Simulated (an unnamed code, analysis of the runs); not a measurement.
# linear Cu chain: one bond drawn out, part 4 of 5

Wanted: the passage from contact to tunnelling in a linear Cu chain.

unnamed code; DFT PBE, plane waves, PAW; relaxation of a chain's period (the session's first sound run).

So far, conductance of the junction (G₀): step 4 (transmission between the leads, stretch of the bond -0.2 Å …) 1.09; step 5 (stretch of the bond 0.3 Å) 1.06; step 7 (stretch of the bond 0.7 Å) 0.910; step 8 (stretch of the bond 1.2 Å) 0.619.

## Step 9: The open system, stretch of the bond 1.8 Å, k-mesh 1×1×5

Level of this step: DFT PBE, plane waves, PAW; transmission of a junction in a chain (unnamed code).

The bond is now opened by 1.8 Å, the other bonds kept.

The cell differs from the one that the last finished run ended in (c 28.830 → 29.430 Å).

File input.yaml:

```yaml
crystal:
  lattice:
    - [7.5, 0.0, 0.0]
    - [0.0, 7.5, 0.0]
    - [0.0, 0.0, 29.4304158155]
  atoms:
    - { symbol: Cu, position: [0.5, 0.5, 0.0] }
    - { symbol: Cu, position: [0.5, 0.5, 0.078236565] }
    - { symbol: Cu, position: [0.5, 0.5, 0.156473131] }
    - { symbol: Cu, position: [0.5, 0.5, 0.234709696] }
    - { symbol: Cu, position: [0.5, 0.5, 0.312946262] }
    - { symbol: Cu, position: [0.5, 0.5, 0.391182827] }
    - { symbol: Cu, position: [0.5, 0.5, 0.530580608] }
    - { symbol: Cu, position: [0.5, 0.5, 0.608817173] }
    - { symbol: Cu, position: [0.5, 0.5, 0.687053738] }
    - { symbol: Cu, position: [0.5, 0.5, 0.765290304] }
    - { symbol: Cu, position: [0.5, 0.5, 0.843526869] }
    - { symbol: Cu, position: [0.5, 0.5, 0.921763435] }
kpoints:
  mp_grid: { grid: [1, 1, 5] }
scf:
  occupations: { method: fermi_dirac, width: 0.05 }
hamiltonian:
  xc: pbe
output:
  transmission:
    e_range: [-2, 2]
    de: 0.035
    kmesh: [1, 1]
    reduced_basis: true
    leads: [[11, 0]]
  dos: { projected: true, e_range: [-4, 3] }
  write_potential: true
  write_density: true
  volumetric_format: npy
  elf: true
```

The run is started by

```sh
$ dft run input.yaml --threads 4 --pin off --max-ram 8192MiB --backend cpu --events-out ev --progress --plain --runs-dir out
```

Numbers of over 12 decimals in the logs are rounded to 6 here.

The program printed:

```text
[...]
Crystal: 12 atoms, lattice volume = 1655.461 Å³
Basis set: ecut = 420 eV, 32451 PW (Γ)
Bands: 137, of which v1, the nominal top of the filled ones, is band 114 counted from 1 (113 counted from 0)
Symmetry: 16 space group operations
[...]
k-points: 3 of 5
[...]
basis      : 497 plane waves across, 37 finite elements along
  points     : 1, standing for a mesh of 1 x 1
[...]
filled         : 50.1 meV over the level at which it is neutral
    channels       : 1.000000e0 a spin
[...]
junction   : crystal 0 to crystal 0, -0.45 to 26.67 Å
    transmission   : 2.807357e-1 a spin
[...]
conductance    : 3.8992e13 S/m² at 300 K (3.9274e13 on every other energy)
[...]
resistance     : 1.8919e-2 Ω µm² beyond half of each lead's own
[key lines of the parts left out:]
SCF converged after 16 iterations
Free energy (F): -79477.358160 eV
Fermi energy:    -3.318337 eV
```

Run time: 52 s. Hardware: 4 threads of Intel Xeon Platinum 8259CL at 2.50GHz (Skylake/Cascade Lake), shared host; peak memory 3.1 GiB.

The transmission, one spin by energy, zero at the Fermi level:

energy (eV), transmission, one spin and a bar:
```
   -2.000      0.024 
   -1.790      0.034 #
   -1.615      0.043 #
   -1.405      0.053 ##
   -1.195      0.061 ##
   -0.985      0.075 ###
   -0.810      0.100 #####
   -0.600      0.221 ############
   -0.390      0.288 #################
   -0.215      0.375 ######################
   -0.005      0.281 ################
    0.205      0.289 #################
    0.415      0.298 #################
    0.590      0.310 ##################
    0.800      0.330 ###################
    1.010      0.356 #####################
    1.185      0.381 #######################
    1.395      0.416 #########################
    1.605      0.455 ###########################
    1.815      0.498 ##############################
```

The conductance is 0.283 G₀, with 1 channel a spin open in the lead. The conductance is 0.46 times that of the last run that gave one. The lead's Hamiltonian steps by 2.2 meV, which the program lets pass, though it counts in the error estimate.

## Step 10: Landauer integrals

This step: Landauer integrals over the computed T(E), interpolated linearly between its energies (analysis of the runs above).

This step gave:

```
conductance at 300 K, interpolated from T(E) : 0.2829 G₀
thermopower at 300 K                         : 1.667 μV/K
Lorenz number over L0                        : 1.042
```

T(E) held rigid; rough near sharp steps of T(E). Table of conductance at 300 K by shift of the leads' level:

shift of the leads' level (eV), conductance at 300 K (G₀) and a bar:
```
    -1.65      0.041 
    -1.55      0.046 
    -1.40      0.053 #
    -1.30      0.057 #
    -1.20      0.061 #
    -1.10      0.067 ##
    -0.95      0.078 ###
    -0.85      0.092 ####
    -0.75      0.127 ######
    -0.65      0.184 ##########
    -0.50      0.249 ###############
    -0.40      0.285 #################
    -0.30      0.326 ####################
    -0.15      0.358 ######################
    -0.05      0.290 ##################
     0.05      0.283 #################
     0.15      0.287 #################
     0.30      0.293 ##################
     0.40      0.298 ##################
     0.50      0.304 ###################
     0.65      0.315 ###################
     0.75      0.325 ####################
     0.85      0.336 #####################
     0.95      0.348 ######################
     1.10      0.369 #######################
     1.20      0.384 ########################
     1.30      0.400 #########################
     1.40      0.417 ###########################
     1.55      0.444 #############################
     1.65      0.464 ##############################
```

T(E) held rigid; rough near sharp steps of T(E). Thermopower at 300 K against shift of the leads' level:

shift of the leads' level (eV), thermopower at 300 K (μV/K) and a bar from the least value:
```
    -1.65       -9.3 ##############
    -1.55       -7.9 ###############
    -1.45       -6.6 ################
    -1.40       -6.0 #################
    -1.30       -5.1 #################
    -1.20       -5.2 #################
    -1.10       -8.5 ###############
    -1.05       -7.9 ###############
    -0.95       -8.0 ###############
    -0.85      -18.5 #######
    -0.75      -27.1 
    -0.65      -23.6 ###
    -0.60      -16.4 ########
    -0.50      -10.4 #############
    -0.40       -9.5 ##############
    -0.30      -10.5 #############
    -0.20       -1.7 ####################
    -0.15       11.3 ##############################
    -0.05        8.9 ############################
     0.05       -0.5 #####################
     0.15       -0.9 ####################
     0.20       -0.9 ####################
     0.30       -1.1 ####################
     0.40       -1.3 ####################
     0.50       -1.6 ####################
     0.60       -1.9 ####################
     0.65       -2.1 ####################
     0.75       -2.3 ###################
     0.85       -2.5 ###################
     0.95       -2.7 ###################
     1.05       -2.8 ###################
     1.10       -2.9 ###################
     1.20       -3.0 ###################
     1.30       -3.0 ###################
     1.40       -3.1 ###################
     1.45       -3.1 ###################
     1.55       -3.1 ###################
     1.65       -3.2 ###################
```

The two levels move by half the bias each and T(E) is held rigid. The current from the zero-bias T(E) by bias:

```
bias (V)  current from the zero-bias T(E) (μA)
   0.000                                     0
   0.100                                  2.20
   0.200                                  4.48
   0.300                                  6.90
   0.400                                  9.44
   0.500                                  12.0
   0.600                                  14.4
   0.700                                  16.8
   0.800                                  19.1
   0.900                                  21.3
   1.000                                  23.5
   1.100                                  25.6
   1.200                                  27.6
   1.300                                  29.6
   1.400                                  31.5
   1.500                                  33.3
   1.600                                  35.0
   1.700                                  36.7
   1.800                                  38.3
   1.900                                  40.0
   2.000                                  41.6
```

The thermopower is 1.67 μV/K. The Lorenz ratio is 1.04, where the Wiedemann-Franz law gives 1. Moving the level by up to 0.1 eV either way gives -0.89 to 16 μV/K.

## Step 11: Transmission between the leads, stretch of the bond 2.5 Å, k-mesh 1×1×4

This step: DFT PBE, plane waves, PAW; transmission of a junction in a chain (unnamed code).

The bond is now opened by 2.5 Å, the other bonds kept.

The cell differs from the one that the last finished run ended in (c 29.430 → 30.130 Å).

File input.yaml:

```yaml
crystal:
  lattice:
    - [7.5, 0.0, 0.0]
    - [0.0, 7.5, 0.0]
    - [0.0, 0.0, 30.1304158155]
  atoms:
    - { symbol: Cu, position: [0.5, 0.5, 0.0] }
    - { symbol: Cu, position: [0.5, 0.5, 0.076418947] }
    - { symbol: Cu, position: [0.5, 0.5, 0.152837894] }
    - { symbol: Cu, position: [0.5, 0.5, 0.229256841] }
    - { symbol: Cu, position: [0.5, 0.5, 0.305675788] }
    - { symbol: Cu, position: [0.5, 0.5, 0.382094735] }
    - { symbol: Cu, position: [0.5, 0.5, 0.541486318] }
    - { symbol: Cu, position: [0.5, 0.5, 0.617905265] }
    - { symbol: Cu, position: [0.5, 0.5, 0.694324212] }
    - { symbol: Cu, position: [0.5, 0.5, 0.770743159] }
    - { symbol: Cu, position: [0.5, 0.5, 0.847162106] }
    - { symbol: Cu, position: [0.5, 0.5, 0.923581053] }
kpoints:
  mp_grid: { grid: [1, 1, 4] }
scf:
  occupations: { method: fermi_dirac, width: 0.05 }
hamiltonian:
  xc: pbe
output:
  transmission:
    e_range: [-2, 2]
    de: 0.035
    kmesh: [1, 1]
    reduced_basis: true
    leads: [[11, 0]]
  dos: { projected: true, e_range: [-4, 3] }
  write_potential: true
  write_density: true
  volumetric_format: npy
```

The program printed:

```text
[...]
Crystal: 12 atoms, lattice volume = 1694.836 Å³
Basis set: ecut = 420 eV, 33149 PW (Γ)
Bands: 137, of which v1, the nominal top of the filled ones, is band 114 counted from 1 (113 counted from 0)
Symmetry: 16 space group operations
[...]
k-points: 3 of 4
[...]
basis      : 497 plane waves across, 38 finite elements along
  points     : 1, standing for a mesh of 1 x 1
[...]
filled         : 51.5 meV over the level at which it is neutral
    channels       : 1.000000e0 a spin
[...]
junction   : crystal 0 to crystal 0, -0.45 to 27.37 Å
    transmission   : 8.083050e-2 a spin
[...]
conductance    : 1.1193e13 S/m² at 300 K (1.1307e13 on every other energy)
[...]
resistance     : 8.2596e-2 Ω µm² beyond half of each lead's own
[key lines of the parts left out:]
SCF converged after 18 iterations
Free energy (F): -79477.295315 eV
Fermi energy:    -3.330119 eV
```

It took 58 s on 4 threads; peak memory 3.2 GiB.

The conductance is 0.0813 G₀, with 1 channel a spin open in the lead. The conductance is 0.29 times that of the last run that gave one. The lead's Hamiltonian steps by 3.0 meV, which the program lets pass, though it counts in the error estimate.

## Step 12: Transmission, stretch of the bond 3.3 Å, k-mesh 1×1×4

The bond is now opened by 3.3 Å, the other bonds kept.

The cell differs from the one that the last finished run ended in (c 30.130 → 30.930 Å).

input.yaml, the sections that differ from step 11:

```yaml
crystal:
  lattice:
    - [7.5, 0.0, 0.0]
    - [0.0, 7.5, 0.0]
    - [0.0, 0.0, 30.9304158155]
  atoms:
    - { symbol: Cu, position: [0.5, 0.5, 0.0] }
    - { symbol: Cu, position: [0.5, 0.5, 0.074442409] }
    - { symbol: Cu, position: [0.5, 0.5, 0.148884817] }
    - { symbol: Cu, position: [0.5, 0.5, 0.223327226] }
    - { symbol: Cu, position: [0.5, 0.5, 0.297769634] }
    - { symbol: Cu, position: [0.5, 0.5, 0.372212043] }
    - { symbol: Cu, position: [0.5, 0.5, 0.553345549] }
    - { symbol: Cu, position: [0.5, 0.5, 0.627787957] }
    - { symbol: Cu, position: [0.5, 0.5, 0.702230366] }
    - { symbol: Cu, position: [0.5, 0.5, 0.776672774] }
    - { symbol: Cu, position: [0.5, 0.5, 0.851115183] }
    - { symbol: Cu, position: [0.5, 0.5, 0.925557591] }
# kpoints, scf, hamiltonian, output: as in step 11
```

The program printed:

```text
[...]
Crystal: 12 atoms, lattice volume = 1739.836 Å³
Basis set: ecut = 420 eV, 34079 PW (Γ)
Bands: 137, of which v1, the nominal top of the filled ones, is band 114 counted from 1 (113 counted from 0)
Symmetry: 16 space group operations
[...]
k-points: 3 of 4
[...]
basis      : 497 plane waves across, 39 finite elements along
  points     : 1, standing for a mesh of 1 x 1
[...]
filled         : 52.0 meV over the level at which it is neutral
    channels       : 1.000000e0 a spin
[...]
junction   : crystal 0 to crystal 0, -0.45 to 28.17 Å
    transmission   : 1.609619e-2 a spin
[...]
conductance    : 2.2274e12 S/m² at 300 K (2.2530e12 on every other energy)
[...]
resistance     : 4.4220e-1 Ω µm² beyond half of each lead's own
[key lines of the parts left out:]
SCF converged after 18 iterations
Free energy (F): -79477.279078 eV
Fermi energy:    -3.352713 eV
```

It took 58 s on 4 threads; peak memory 3.3 GiB; 3.5 min of CPU time.

The transmission, one spin by energy, zero at the Fermi level:

```
energy (eV)  transmission, one spin
     -2.000                  4.4e-4
     -1.895                  5.4e-4
     -1.790                  6.6e-4
     -1.685                  8.0e-4
     -1.615                  8.9e-4
     -1.510                 0.00103
     -1.405                 0.00117
     -1.300                 0.00128
     -1.195                 0.00136
     -1.090                 0.00147
     -0.985                 0.00178
     -0.915                 0.00198
     -0.810                 0.00298
     -0.705                 0.00553
     -0.600                 0.00886
     -0.495                  0.0112
     -0.390                  0.0132
     -0.285                  0.0154
     -0.215                  0.0173
     -0.110                  0.0164
     -0.005                  0.0161
      0.100                  0.0167
      0.205                  0.0174
      0.310                  0.0183
      0.415                  0.0193
      0.485                  0.0201
      0.590                  0.0214
      0.695                  0.0231
      0.800                  0.0251
      0.905                  0.0274
      1.010                  0.0301
      1.115                  0.0333
      1.185                  0.0356
      1.290                  0.0396
      1.395                  0.0441
      1.500                  0.0494
      1.605                  0.0554
      1.710                  0.0624
      1.815                  0.0704
      1.885                  0.0765
```

The conductance is 0.0162 G₀, with 1 channel a spin open in the lead. The conductance is 0.20 times that of the last run that gave one. The lead's Hamiltonian steps by 3.3 meV, which the program lets pass, though it counts in the error estimate.

## Step 13: Transmission between the leads, stretch of the bond 4.2 Å, k-mesh 1×1×4

The bond is now opened by 4.2 Å, the other bonds kept.

The cell differs from the one that the last finished run ended in (c 30.930 → 31.830 Å).

input.yaml, the sections that differ from step 12:

```yaml
crystal:
  lattice:
    - [7.5, 0.0, 0.0]
    - [0.0, 7.5, 0.0]
    - [0.0, 0.0, 31.8304158155]
  atoms:
    - { symbol: Cu, position: [0.5, 0.5, 0.0] }
    - { symbol: Cu, position: [0.5, 0.5, 0.072337561] }
    - { symbol: Cu, position: [0.5, 0.5, 0.144675122] }
    - { symbol: Cu, position: [0.5, 0.5, 0.217012684] }
    - { symbol: Cu, position: [0.5, 0.5, 0.289350245] }
    - { symbol: Cu, position: [0.5, 0.5, 0.361687806] }
    - { symbol: Cu, position: [0.5, 0.5, 0.565974633] }
    - { symbol: Cu, position: [0.5, 0.5, 0.638312194] }
    - { symbol: Cu, position: [0.5, 0.5, 0.710649755] }
    - { symbol: Cu, position: [0.5, 0.5, 0.782987316] }
    - { symbol: Cu, position: [0.5, 0.5, 0.855324878] }
    - { symbol: Cu, position: [0.5, 0.5, 0.927662439] }
# kpoints, scf, hamiltonian, output: as in step 12
```

The program printed:

```text
[...]
Crystal: 12 atoms, lattice volume = 1790.461 Å³
Basis set: ecut = 420 eV, 35075 PW (Γ)
Bands: 137, of which v1, the nominal top of the filled ones, is band 114 counted from 1 (113 counted from 0)
Symmetry: 16 space group operations
[...]
k-points: 3 of 4
[...]
basis      : 497 plane waves across, 40 finite elements along
  points     : 1, standing for a mesh of 1 x 1
[...]
filled         : 52.0 meV over the level at which it is neutral
    channels       : 1.000000e0 a spin
[...]
junction   : crystal 0 to crystal 0, -0.45 to 29.07 Å
    transmission   : 2.394084e-3 a spin
[...]
conductance    : 3.3140e11 S/m² at 300 K (3.3553e11 on every other energy)
[...]
resistance     : 3.0107e0 Ω µm² beyond half of each lead's own
[key lines of the parts left out:]
SCF converged after 18 iterations
Free energy (F): -79477.275998 eV
Fermi energy:    -3.382658 eV
```

Elapsed: 65 s, on 4 threads; peak memory 3.4 GiB.

The conductance is 0.00241 G₀, with 1 channel a spin open in the lead. The conductance is 0.15 times that of the last run that gave one. The lead's Hamiltonian steps by 3.3 meV, which the program lets pass, though it counts in the error estimate.

## Step 14: Side by side

Times are for 4 threads of Intel Xeon Platinum 8259CL at 2.50GHz (Skylake/Cascade Lake), shared host. The series side by side:

```
no.  stretch of the bond (Å)  conductance at 300 K (G₀)  time  memory (GiB)
  1                     -0.2                      1.090  47 s           3.0
  2                      0.3                      1.061  45 s           3.0
  3                      0.7                     0.9103  47 s           3.0
  4                      1.2                     0.6185  49 s           3.1
  5                      1.8                     0.2831  52 s           3.1
  6                      2.5                    0.08126  58 s           3.2
  7                      3.3                    0.01617  58 s           3.3
  8                      4.2                   0.002406  65 s           3.4
```

The runs together. Table of transmission by energy, zero at the Fermi level:

```
energy (eV)   -0.2    0.3    1.2     1.8      3.3      4.2
    -2.0000  0.928  0.829  0.114  0.0241   4.4e-4   3.8e-5
    -1.7550  0.934  0.864  0.155  0.0355   7.1e-4   6.5e-5
    -1.5100   2.21   1.19  0.197  0.0482  0.00103   9.9e-5
    -1.2650   2.53   1.76  0.239  0.0587  0.00130   1.3e-4
    -0.9850   3.28   2.38  0.321  0.0751  0.00178   1.9e-4
    -0.7400   5.53   3.22  0.467   0.129  0.00451   5.7e-4
    -0.6350   5.71   4.07  0.614   0.195  0.00781  0.00102
    -0.4950   3.87   5.04  0.701   0.251   0.0112  0.00150
    -0.2500   3.87   3.59  0.944   0.350   0.0162  0.00223
    -0.1800   3.90   3.72   1.12   0.415   0.0190  0.00258
    -0.1450   3.89   3.76   1.18   0.347   0.0169  0.00239
    -0.0050  0.994  0.978  0.606   0.281   0.0161  0.00239
     0.2400  0.996  0.983  0.622   0.290   0.0177  0.00277
     0.4850  0.997  0.985  0.635   0.303   0.0201  0.00331
     0.7650  0.998  0.987  0.657   0.326   0.0244  0.00432
     1.0100  0.998  0.989  0.682   0.356   0.0301  0.00570
     1.2550  0.999  0.990  0.711   0.392   0.0382  0.00776
     1.5000  0.999  0.992  0.743   0.435   0.0494   0.0108
     1.7450  0.999  0.994  0.776   0.483   0.0649   0.0155
```

## Step 15: Fit

This step: exponential fit of the tunnelling conductance (analysis of the runs above).

A straight line through the logarithm tests for exponential decay.

The conductance of the junction by stretch of one bond:

```
stretch of one bond (Å)  conductance of the junction (G₀)
                  1.800                             0.283
                  2.500                            0.0813
                  3.300                            0.0162
                  4.200                           0.00241
```

Least-squares line through the logarithm of the conductance of the junction (ln values against stretch of one bond). The fit:

```
 slope  intercept  r.m.s. residual  points
-1.994        2.4          0.06526       4
```

By hand, from the two widest gaps: β = ln(0.0162 / 0.00241) / 0.9 Å = 2.12 per Å. With G ∝ exp(−2κd), κ = 1.058 Å⁻¹, and a flat barrier of ħ²κ²/2m = 3.81 eV·Å² × κ² = 4.27 eV would give it.

(Continued in part 5 of 5.)

[Logs are printed without paths, hosts, clocks, repeated set-up lines and the standing remarks that a program may print on its own settings, such as how far it seeks lower states.]

[Hosts, paths, dates, database ids (printed as entryN), source tags and the programs' standing remarks are cut or masked in the printed files.]
